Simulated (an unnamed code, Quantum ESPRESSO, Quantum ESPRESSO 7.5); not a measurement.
## bismuthene, 1 layer in an electric field

Wanted: polarisability and gap of bismuthene, 1 layer against a perpendicular field.

Main program and level: Quantum ESPRESSO 7.5; plane-wave DFT, PBE, GBRV ultrasoft pseudopotentials (geometry and cross-check by the unnamed code with PAW datasets; geometry under PBE).

## (1) Set-up

The cell holds 2 atoms: 2 Bi. Cell: a = 4.340 Å, b = 4.340 Å, c = 18.740 Å, α = 90.0°, β = 90.0°, γ = 120.0°. It derives from Bi. Vacuum lies along c.

Coordinates:

```cif
data_structure
_symmetry_space_group_name_H-M 'P 1'
_symmetry_Int_Tables_number 1
_cell_length_a 4.3400
_cell_length_b 4.3400
_cell_length_c 18.7400
_cell_angle_alpha 90.000
_cell_angle_beta 90.000
_cell_angle_gamma 120.000
_cell_volume 305.69
loop_
_atom_site_label
_atom_site_type_symbol
_atom_site_fract_x
_atom_site_fract_y
_atom_site_fract_z
_atom_site_occupancy
Bi1 Bi 0.66667 0.33333 0.45358 1
Bi2 Bi 0.33333 0.66667 0.54642 1
```

## (2) Geometry from the unnamed code

The geometry comes first, from a plane-wave PAW code, so that the later runs on this slab share one structure.

Input file input.yaml:

```yaml
crystal:
  lattice:
    - [4.34, 0.0, 0.0]
    - [-2.17, 3.7585502524, 0.0]
    - [0.0, 0.0, 18.74]
  atoms:
    - { symbol: Bi, position: [0.6666666667, 0.3333333333, 0.4535752401] }
    - { symbol: Bi, position: [0.3333333333, 0.6666666667, 0.5464247599] }
kpoints:
  mp_grid: { grid: [6, 6, 1] }
hamiltonian:
  xc: pbe
scf:
  occupations: { method: fermi_dirac, width: 0.05 }
  convergence: { dr2_threshold: 1.0e-08 }
efield:
  axis: 3
  dipole_correction: true
  ramp_position: 0.97
  ramp_width: 0.04
relax:
  f_tol: 0.01
  cell: { fix: [c, alpha, beta] }
output:
  write_potential: true
  write_density: true
  volumetric_format: npy
```

Run with:

```bash
dft run input.yaml --threads 4 --pin off --max-ram 8192MiB --backend cpu --events-out ev --progress --plain --runs-dir out
```

Numbers of over 12 decimals in the logs are rounded to 6 here.

The program printed:

```text
Warning: relax.cell: scf.convergence.dr2_threshold = 1e-8 eV is looser than the 2e-10 eV advised for a relaxation that steers and ends on the stress (1e-10 eV for each atom of the cell: 2). What an SCF threshold leaves in a stress goes as its square root, and in the free energy as the threshold itself, and one threshold admits the most on a small cell: [figures from the program's tests cut] Set scf.convergence.dr2_threshold to 2e-10 eV or tighter. The threshold is an SCF's pass mark: one that does not reach it within its budget of iterations ends unconverged, or closes short of it on a stop that the run arms, and scf.convergence.dr2_threshold's page says what that costs each kind of run
Engine: dft, aarch64-unknown-linux-gnu
Pseudopotentials: kind: paw
Pseudopotential: Bi, paw, valence charge 15, recommended cutoff 420 eV (normal), Bi.paw
Functional definition: PBE
  parameter kappa = 0.804
  parameter beta = 0.066725
  exchange = pbe_x(kappa = kappa, mu = beta*pi^2/3)
  correlation = pbe_c(beta = beta)
Crystal: 2 atoms, lattice volume = 305.689 Å³
Basis set: ecut = 420 eV, 5997 PW (Γ), exchange–correlation on 60×60×256 points (8 copies of the dense FFT grid, shifted against one another)
Bands: 19, of which v1, the nominal top of the filled ones, is band 15 counted from 1 (14 counted from 0)
Symmetry: 6 space group operations
k-points: 7 of 36 (time reversal used)
Non-local potential: Bi, projectors of the file, l = 0: 2, l = 1: 2, l = 2: 2, l = 3: 2
PAW form: soft (Blöchl's): semilocal exchange-correlation on the pseudo side does not see the compensation charge
PAW one-centre angular grid: Bi, 590 points (default); XC on 64 Gauss nodes
Initial density: superposition of atomic densities (neutral atoms: chi_scale 0, normalization atom), corrected by the library's trained network
Initial wavefunctions: pseudopotential atomic-orbital guess
Functional: x = pbe(κ = 0.804, μ = 0.219515), c = pbe(β = 0.066725)
SCF iter   1: F=—  HF=-24792.858250 eV  |F-HF|=—  |Δ(HF+E_count)|=         —  Δρ=5.98e-4  dr2=1.49e-3  ethr=1.77e-3  p=0.000 e·Å  D=1.25e-4 V/Å  ΔV_dip=-0.00 eV  dr2_dipole=1.24e-7  V_vac-E_F(+/−)=3.88/3.89 eV  ⟨swp⟩=6.9  Hψ=739  notcnv=0
efield: sawtooth ramp at fractional position 0.9700 (set: `efield.ramp_position`, or a place that a band, a saddle search or an elastic batch's reference lends), width 0.0400; the density the first Hamiltonian is built on has a dipole p = 0.000 e·Å; the dipole correction subtracts the counter field D = 1.25e-4 V/Å, which shifts the + side's vacuum level by -0.00 eV against the − side's; the planar-averaged density in the ramp window peaks in size at 2.2e-5 e/Å³
preconditioner: auto → Resta (q_TF=auto, 1.853 Å⁻¹)  ε∞=1.7  [insulator: Δε(μ)=0.590 eV  Ē_g=7.794 eV  σ=0.050 eV  W_gap=0.99  n_scr=40 (ndim 8)  ℏωp=6.6 eV  f_vac=0.687  D(μ)=0.01/eV (n_scr^D=0)  ε∞_Penn≈1.7  vacuum switching on, ρ_ref=4.4e-3 e/Å³]
SCF iter   2: F=—  HF=-24792.860596 eV  |F-HF|=—  |Δ(HF+E_count)|=   2.35e-3  Δρ=3.38e-4  dr2=4.72e-4  ethr=4.98e-6  p=-0.000 e·Å  D=-1.44e-5 V/Å  ΔV_dip=0.00 eV  dr2_dipole=3.46e-7  V_vac-E_F(+/−)=3.84/3.84 eV  ⟨swp⟩=3.0  Hψ=361  notcnv=0
SCF iter   3: F=—  HF=-24792.862278 eV  |F-HF|=—  |Δ(HF+E_count)|=   1.68e-3  Δρ=8.56e-5  dr2=1.78e-4  ethr=1.57e-6  p=0.001 e·Å  D=6.20e-4 V/Å  ΔV_dip=-0.01 eV  dr2_dipole=3.76e-5  V_vac-E_F(+/−)=3.79/3.81 eV  ⟨swp⟩=4.4  Hψ=251  notcnv=0
SCF iter   4: F=—  HF=-24792.862273 eV  |F-HF|=—  |Δ(HF+E_count)|=   4.63e-6  Δρ=6.92e-5  dr2=1.45e-4  ethr=5.93e-7  p=-0.001 e·Å  D=-6.24e-4 V/Å  ΔV_dip=0.01 eV  dr2_dipole=3.58e-5  V_vac-E_F(+/−)=3.81/3.80 eV  ⟨swp⟩=2.0  Hψ=165  notcnv=0
SCF iter   5: F=—  HF=-24792.862258 eV  |F-HF|=—  |Δ(HF+E_count)|=   1.49e-5  Δρ=3.02e-5  dr2=1.71e-5  ethr=4.85e-7  p=-0.000 e·Å  D=-2.03e-4 V/Å  ΔV_dip=0.00 eV  dr2_dipole=3.94e-6  V_vac-E_F(+/−)=3.81/3.81 eV  ⟨swp⟩=1.4  Hψ=136  notcnv=0
SCF iter   6: F=—  HF=-24792.862261 eV  |F-HF|=—  |Δ(HF+E_count)|=   2.73e-6  Δρ=8.10e-6  dr2=9.23e-7  ethr=5.69e-8  p=-0.000 e·Å  D=-5.29e-5 V/Å  ΔV_dip=0.00 eV  dr2_dipole=1.90e-7  V_vac-E_F(+/−)=3.81/3.81 eV  ⟨swp⟩=1.9  Hψ=145  notcnv=0
SCF iter   7: F=—  HF=-24792.862385 eV  |F-HF|=—  |Δ(HF+E_count)|=   1.24e-4  Δρ=1.80e-6  dr2=3.80e-8  ethr=3.08e-9  p=-0.000 e·Å  D=-1.34e-5 V/Å  ΔV_dip=0.00 eV  dr2_dipole=7.50e-9  V_vac-E_F(+/−)=3.81/3.81 eV  ⟨swp⟩=2.0  Hψ=161  notcnv=0
SCF iter   8: F=-24792.862385 eV  HF=-24792.862385 eV  |F-HF|=1.39e-9  |Δ(HF+E_count)|=   3.55e-8  Δρ=4.60e-7  dr2=9.40e-10  ethr=3.33e-11  p=-0.000 e·Å  D=-2.21e-6 V/Å  ΔV_dip=0.00 eV  dr2_dipole=1.76e-11  V_vac-E_F(+/−)=3.81/3.81 eV  ⟨swp⟩=10.0  Hψ=950  notcnv=0
SCF 1 converged in 8 iterations: F = -24792.862385 eV  dr2 = 9.40e-10
  greatest PAW one-centre occupation: 0.987 electrons in one spin orbital (limit 2), on the Bi atom at site 1 (counted from 0), in its partial waves of l = 2
relax step   1: F+E_penalty+E_count = -24792.86238545 eV  Δ(F+E_penalty+E_count) = +0.000e0 eV  max|allowed force component| = 1.218e-1 eV/Å  Δτ_max = 0.0000 Å  P = -0.039 GPa  Ω = 305.689 Å³  fix = [c, alpha, beta]  reactions: c -0.111 GPa  (8 SCF iters, accepted)
Crystal: 2 atoms, lattice volume = 307.570 Å³
Basis set: ecut = 420 eV, 6057 PW (Γ), exchange–correlation on 60×60×256 points (8 copies of the dense FFT grid, shifted against one another)
Initial density: handed on by an earlier stage of this run
Initial wavefunctions: those handed on with the density
iter 1 solved again at ethr=5.70e-6 eV; its pass at ethr=3.10e-3 eV (dr2=1.71e-3 eV) is discarded
SCF iter   1: F=—  HF=-24792.860902 eV  |F-HF|=—  |Δ(HF+E_count)|=         —  Δρ=5.74e-4  dr2=1.70e-3  ethr=5.70e-6  p=-0.000 e·Å  D=-1.01e-6 V/Å  ΔV_dip=0.00 eV  dr2_dipole=4.80e-12  V_vac-E_F(+/−)=3.91/3.91 eV  ⟨swp⟩=2.3  Hψ=883  notcnv=0
efield: sawtooth ramp at fractional position 0.9700 (set: `efield.ramp_position`, or a place that a band, a saddle search or an elastic batch's reference lends), width 0.0400; the density the first Hamiltonian is built on has a dipole p = -0.000 e·Å; the dipole correction subtracts the counter field D = -1.01e-6 V/Å, which shifts the + side's vacuum level by +0.00 eV against the − side's; the planar-averaged density in the ramp window peaks in size at 1.1e-6 e/Å³
preconditioner: auto → Resta (q_TF=auto, 1.851 Å⁻¹)  ε∞=1.7  [insulator: Δε(μ)=0.579 eV  Ē_g=7.842 eV  σ=0.050 eV  W_gap=0.99  n_scr=40 (ndim 8)  ℏωp=6.6 eV  f_vac=0.689  D(μ)=0.01/eV (n_scr^D=0)  ε∞_Penn≈1.7  vacuum switching on, ρ_ref=4.5e-3 e/Å³]
[...]
SCF iter   2: F=—  HF=-24792.863489 eV  |F-HF|=—  |Δ(HF+E_count)|=   1.92e-4  Δρ=1.81e-4  dr2=6.63e-5  ethr=1.89e-6  p=-0.000 e·Å  D=-7.01e-6 V/Å  ΔV_dip=0.00 eV  dr2_dipole=2.87e-9  V_vac-E_F(+/−)=3.88/3.88 eV  ⟨swp⟩=2.9  Hψ=235  notcnv=0
SCF iter   3: F=—  HF=-24792.863476 eV  |F-HF|=—  |Δ(HF+E_count)|=   1.36e-5  Δρ=5.59e-5  dr2=6.97e-6  ethr=2.21e-7  p=0.000 e·Å  D=1.97e-5 V/Å  ΔV_dip=-0.00 eV  dr2_dipole=4.18e-8  V_vac-E_F(+/−)=3.88/3.88 eV  ⟨swp⟩=2.0  Hψ=164  notcnv=0
SCF iter   4: F=—  HF=-24792.863593 eV  |F-HF|=—  |Δ(HF+E_count)|=   1.17e-4  Δρ=1.17e-5  dr2=3.76e-6  ethr=2.32e-8  p=-0.000 e·Å  D=-1.02e-4 V/Å  ΔV_dip=0.00 eV  dr2_dipole=9.45e-7  V_vac-E_F(+/−)=3.88/3.88 eV  ⟨swp⟩=2.1  Hψ=158  notcnv=0
SCF iter   5: F=—  HF=-24792.863593 eV  |F-HF|=—  |Δ(HF+E_count)|=   2.90e-7  Δρ=7.65e-6  dr2=1.05e-6  ethr=1.25e-8  p=0.000 e·Å  D=5.06e-5 V/Å  ΔV_dip=-0.00 eV  dr2_dipole=2.50e-7  V_vac-E_F(+/−)=3.88/3.88 eV  ⟨swp⟩=1.9  Hψ=144  notcnv=0
SCF iter   6: F=—  HF=-24792.863593 eV  |F-HF|=—  |Δ(HF+E_count)|=   4.74e-8  Δρ=2.89e-6  dr2=9.72e-8  ethr=3.51e-9  p=0.000 e·Å  D=1.31e-5 V/Å  ΔV_dip=-0.00 eV  dr2_dipole=2.03e-8  V_vac-E_F(+/−)=3.88/3.88 eV  ⟨swp⟩=1.3  Hψ=135  notcnv=0
SCF iter   7: F=-24792.863593 eV  HF=-24792.863593 eV  |F-HF|=9.68e-10  |Δ(HF+E_count)|=   8.88e-9  Δρ=5.64e-7  dr2=2.53e-9  ethr=3.33e-11  p=0.000 e·Å  D=5.19e-7 V/Å  ΔV_dip=-0.00 eV  dr2_dipole=4.49e-10  V_vac-E_F(+/−)=3.88/3.88 eV  ⟨swp⟩=8.1  Hψ=962  notcnv=0
SCF 3 converged in 7 iterations: F = -24792.863593 eV  dr2 = 2.53e-9
relax step   3: F+E_penalty+E_count = -24792.86359297 eV  Δ(F+E_penalty+E_count) = -1.208e-3 eV  max|allowed force component| = 3.718e-3 eV/Å  Δτ_max = 0.0101 Å  P = +0.014 GPa  Ω = 306.926 Å³  energy of the carried Pulay correction = -5.120e-5 eV  fix = [c, alpha, beta]  reactions: c +0.003 GPa  (7 SCF iters, accepted)
Initial wavefunctions: pseudopotential atomic-orbital guess (no wavefunctions were taken with the density)
iter 1 solved again at ethr=6.26e-8 eV; its pass at ethr=3.10e-3 eV (dr2=1.88e-5 eV) is discarded
SCF iter   1: F=—  HF=-24792.863002 eV  |F-HF|=—  |Δ(HF+E_count)|=         —  Δρ=2.60e-5  dr2=5.06e-8  ethr=6.26e-8  p=0.000 e·Å  D=5.19e-7 V/Å  ΔV_dip=-0.00 eV  dr2_dipole=4.87e-10  V_vac-E_F(+/−)=3.88/3.88 eV  ⟨swp⟩=5.0  Hψ=1215  notcnv=0
efield: sawtooth ramp at fractional position 0.9700 (set: `efield.ramp_position`, or a place that a band, a saddle search or an elastic batch's reference lends), width 0.0400; the density the first Hamiltonian is built on has a dipole p = 0.000 e·Å; the dipole correction subtracts the counter field D = 5.19e-7 V/Å, which shifts the + side's vacuum level by -0.00 eV against the − side's; the planar-averaged density in the ramp window peaks in size at 1.6e-6 e/Å³
preconditioner: auto → Resta (q_TF=auto, 1.852 Å⁻¹)  ε∞=1.7  [insulator: Δε(μ)=0.575 eV  Ē_g=7.804 eV  σ=0.050 eV  W_gap=0.99  n_scr=40 (ndim 8)  ℏωp=6.6 eV  f_vac=0.687  D(μ)=0.01/eV (n_scr^D=0)  ε∞_Penn≈1.7  vacuum switching on, ρ_ref=4.4e-3 e/Å³]
SCF iter   2: F=—  HF=-24792.863465 eV  |F-HF|=—  |Δ(HF+E_count)|=   4.63e-4  Δρ=1.30e-5  dr2=2.18e-8  ethr=1.69e-10  p=-0.000 e·Å  D=-6.67e-6 V/Å  ΔV_dip=0.00 eV  dr2_dipole=2.46e-9  V_vac-E_F(+/−)=3.88/3.88 eV  ⟨swp⟩=3.4  Hψ=301  notcnv=0
SCF iter   3: F=—  HF=-24792.863602 eV  |F-HF|=—  |Δ(HF+E_count)|=   1.38e-4  Δρ=4.89e-6  dr2=8.81e-8  ethr=3.33e-11  p=0.000 e·Å  D=1.39e-5 V/Å  ΔV_dip=-0.00 eV  dr2_dipole=2.24e-8  V_vac-E_F(+/−)=3.88/3.88 eV  ⟨swp⟩=15.7  Hψ=1145  notcnv=0  recentre
SCF iter   4: F=-24792.863640 eV  HF=-24792.863638 eV  |F-HF|=2.31e-6  |Δ(HF+E_count)|=   3.56e-5  Δρ=7.12e-7  dr2=7.83e-10  ethr=3.33e-11  p=-0.000 e·Å  D=-2.85e-6 V/Å  ΔV_dip=0.00 eV  dr2_dipole=1.44e-10  V_vac-E_F(+/−)=3.88/3.88 eV  ⟨swp⟩=10.1  Hψ=971  notcnv=0
SCF 4 converged in 4 iterations: F = -24792.863640 eV  dr2 = 7.83e-10
  greatest PAW one-centre occupation: 0.987 electrons in one spin orbital (limit 2), on the Bi atom at site 0 (counted from 0), in its partial waves of l = 2
relax step   4: F+E_penalty+E_count = -24792.86364039 eV  Δ(F+E_penalty+E_count) = -4.741e-5 eV  max|allowed force component| = 3.716e-3 eV/Å  Δτ_max = 0.0000 Å  P = +0.014 GPa  Ω = 306.926 Å³  fix = [c, alpha, beta]  reactions: c +0.003 GPa  stress off target by 1.92e-2 GPa on what of the cell is left free  SCF on the basis re-selected at this cell (its energy is not comparable with the rows above)  (4 SCF iters)
basis re-selected at this cell: Δ(F+E_penalty+E_count) = -4.741e-5 eV, ΔP = -0.000 GPa vs the last step (what re-selecting the basis moved, of the pressure what is left beyond the Pulay correction that the steps carried, after the strain that the cell walked since its last selection, with what the two solves' SCF thresholds leave and, on support functions, any second-order correction that the steps lacked; it is no m [...]
WARN: The output density's exchange-correlation potential varies sharply where the density is thin. Do not read a vacuum level from v_tot or v_xc, or from such a field of the output density. On a cell that repeats whose density bears no net charge and no dipole along the vacuum's axis use v_es (v_loc + v_h of the components); under efield.dipole_correction with no amplitude use v_es + v_field, which holds any externa [...]
SCF converged after 4 iterations
Free energy (F): -24792.863640 eV
Harris-Foulkes:  -24792.863638 eV  (|F-HF|=2.31e-6)
Internal energy: -24792.863471 eV  (E = F + TS)
E sigma→0 (E₀):  -24792.863556 eV
Entropy (-TS):   -0.000169 eV (-0.084 meV/atom)
Fermi energy:    -0.725394 eV
Dipole field:    D = 0.000010 V/Å  (p = 0.000017 e·Å, saw-weighted, corrected)
Work function:   Φ+ = 3.8761 eV   Φ− = 3.8763 eV
Levels:          The Fermi level and band energies are counted from a zero that moves with the ramp; work functions are not
--- Per-component energies (eV) ---
  E_band       = -529.282093
  E_kinetic    = 604.155950
  E_local      = -13523.703097  (includes V_loc(G=0)·N_el)
  E_nonlocal   = 1118.341851
  E_hartree    = 6065.396528
  E_xc         = -301.051184
  E_vxc        = -286.439891  (∫ρ·V_xc dr)
  E_paw        = -21326.654524  (= ΣΔE_a)
  E_vpaw       = -572.430485  (= ΣTr[D̂ρ^β])
  E_aug_tail   = -0.000872  (compensation charges beyond the density's cutoff)
  E_efield     = 0.000000  (sawtooth field / dipole correction)
  E_vefield    = -0.000057  (∫n·V_field dr)
  E_ewald      = 2570.651877
  E_smearing   = -0.000169  (= −TS)
  E_closure    = 0.000000  (closes the sum)
  Σ components = -24792.863640   (vs F -24792.863640, Δ=0.00e0)
--- Forces (eV/Å), atoms counted from 1 ---
  atom   1  Bi     0.00000000    -0.00000000    -0.00371767
  atom   2  Bi     0.00000000     0.00000000     0.00371390
  max |Σ_I F_I| component: 3.77e-6 eV/Å
--- Stress (GPa, compression-positive) ---
        0.019158      -0.000000       0.000000
       -0.000000       0.019158      -0.000000
       -0.000000      -0.000000       0.003225
  P = ⅓ Tr σ = 0.0138 GPa (0.138 kbar)
--- Band table (eV; the first three rows and the last of 7) ---
  k-point 0: bands = [... 11 lower, -9.4126, -1.7607, -1.0301, -1.0301, -0.4554, 1.5350, 1.5350, 2.7530]
  k-point 1: bands = [... 11 lower, -9.5238, -2.7019, -1.7316, -1.5155, 0.2558, 1.4274, 1.9210, 3.0922]
  k-point 2: bands = [... 11 lower, -9.9973, -3.8361, -2.1802, -2.1770, -0.0133, 1.6755, 2.1911, 3.7213]
  k-point 6: bands = [... 11 lower, -11.1449, -4.1607, -2.9694, -2.9694, 0.4043, 2.0320, 2.0320, 5.0598]
--- Relaxed structure (3 steps of the walk, 2 accepted, 1 SCFs on fresh bases) ---
  F+E_penalty+E_count = -24792.86364039 eV   max|allowed force component| = 3.716e-3 eV/Å   (the final SCF, on the basis selected at the relaxed cell)
  cell:  # Å, volume = 306.9258 Å³
    - [4.348771, 0, 0]
    - [-2.174386, 3.766146, 0]
    - [0, 0, 18.74]
  atoms:
    - { symbol: Bi, position: [0.666667, 0.333333, 0.454114] }
    - { symbol: Bi, position: [0.333333, 0.666667, 0.545886] }
```

Elapsed: 3.7 s, on 4 threads of Arm Neoverse V2, shared host; peak memory 0.52 GiB.

The steps of the relaxation:

| step | energy less that of the first step (eV) | largest force component (eV/Å) | pressure (GPa) | volume (Å³) |
| --- | --- | --- | --- | --- |
| 1 | 0.0000 | 0.1218 | -0.04 | 305.69 |
| 2 | 0.0019 | 0.2191 | 0.13 | 307.57 |
| 3 | -0.0012 | 0.0037 | 0.01 | 306.93 |
| 4* | -0.0013 | 0.0037 | 0.01 | 306.93 |

Relaxation steps marked * repeat the geometry before them on a plane-wave basis chosen anew for their cell, so energy and pressure can jump there. Relaxation step 2 was tried and not accepted.

| cell as run | before | after | change |
| --- | --- | --- | --- |
| a (Å) | 4.340 | 4.349 | +0.2 % |
| b (Å) | 4.340 | 4.349 | +0.2 % |

The atoms that moved most (Å, along periodic axes as changes of fractional coordinates times the final cell, across vacuum about the mean position):

| atom | dx | dy | dz | length |
| --- | --- | --- | --- | --- |
| Bi1 | 0.000 | 0.000 | 0.010 | 0.010 |
| Bi2 | 0.000 | 0.000 | -0.010 | 0.010 |

Final coordinates:

```cif
data_structure
_symmetry_space_group_name_H-M 'P 1'
_symmetry_Int_Tables_number 1
_cell_length_a 4.3488
_cell_length_b 4.3488
_cell_length_c 18.7400
_cell_angle_alpha 90.000
_cell_angle_beta 90.000
_cell_angle_gamma 120.000
_cell_volume 306.93
loop_
_atom_site_label
_atom_site_type_symbol
_atom_site_fract_x
_atom_site_fract_y
_atom_site_fract_z
_atom_site_occupancy
Bi1 Bi 0.66667 0.33333 0.45411 1
Bi2 Bi 0.33333 0.66667 0.54589 1
```

Numbers from this step:

| Property | Result |
| --- | --- |
| free energy | -24792.8636 eV |
| energy at zero smearing | -24792.8636 eV |
| Fermi energy | -0.7254 eV |
| gap by band count | 0.5746 eV |
| symmetry operations | 6 |
| dipole along the normal | 1.73e-5 e·Å |
| vacuum level at the upper face over a Fermi level inside the gap | 3.876 eV |
| vacuum level at the lower face over a Fermi level inside the gap | 3.876 eV |

(Part 1 of 6 ends here.)

[Logs are printed without paths, hosts, clocks, repeated set-up lines and the standing remarks that a program may print on its own settings, such as how far it seeks lower states.]

[Hosts, paths, dates, database ids (printed as entryN), source tags and the programs' standing remarks are cut or masked in the printed files.]

[Maps of the electrostatic potential energy from the unnamed code leave out the sawtooth potential of an applied field or a dipole correction, so their vacuum need not be flat; planar profiles and work functions include it.]
